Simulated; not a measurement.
Records of electronic-structure calculations.

```xyz
10
Lattice="3.171 0.000 0.000 -1.586 2.746 0.000 0.000 0.000 29.948" Properties=species:S:1:pos:R:3 subject="Stack of Ta2NOS MXene under W2COF MXene, upper layer turned by 180° in a perpendicular field" method="plane-wave DFT, PBE-D3(BJ), built-in PAW (and 2 further levels or steps)" program="unnamed code" settings_of_one_run="cutoff 420 eV, 18×18×1 k-mesh, smearing width 0.02585 eV, 2 layers, stack of Ta2NOS MXene under W2COF MXene, upper layer turned by 180°, PAW set soft 2" cost="11 runs, 10 min in all on 4 threads of Intel Xeon Platinum 8488C (Sapphire Rapids), shared host (the runs of this entry)" notes="The program’s warnings: xc potential rough in thin density. There is no gap over 0.03 eV, with or without the field. The first relaxation ran with spin and lost its moment, and the later runs have none; other magnetic states were not tried. Spin-orbit coupling is left out, which matters for the bands of elements this heavy. The MXene’s terminations sit over the metal atoms of its far layer; the site over carbon or nitrogen, which some compounds prefer, was not run." gap_without_field="none" work_function_upper_face="5.48 eV" step_between_the_vacuum_levels="0.428 eV" equivalent_conductor_thickness_atoms_held="13.3 Å" equivalent_conductor_thickness_atoms_relaxed="13.5 Å"
S     0.000    1.831    9.000
Ta    1.586    0.915   10.630
N     0.000    0.000   11.874
Ta    0.000    1.831   12.990
O     1.586    0.915   14.042
F     0.000    0.000   16.341
W     1.586    0.915   17.793
C     0.000    1.831   18.675
W     0.000    0.000   19.878
O     1.586    0.915   20.948
```

[Logs are printed without paths, hosts, clocks, repeated set-up lines and the standing remarks that a program may print on its own settings, such as how far it seeks lower states.]

[Hosts, paths, dates, database ids (printed as entryN), source tags and the programs' standing remarks are cut or masked in the printed files.]

[Maps of the electrostatic potential energy from the program leave out the sawtooth potential of an applied field or a dipole correction, so their vacuum need not be flat; planar profiles and work functions include it.]
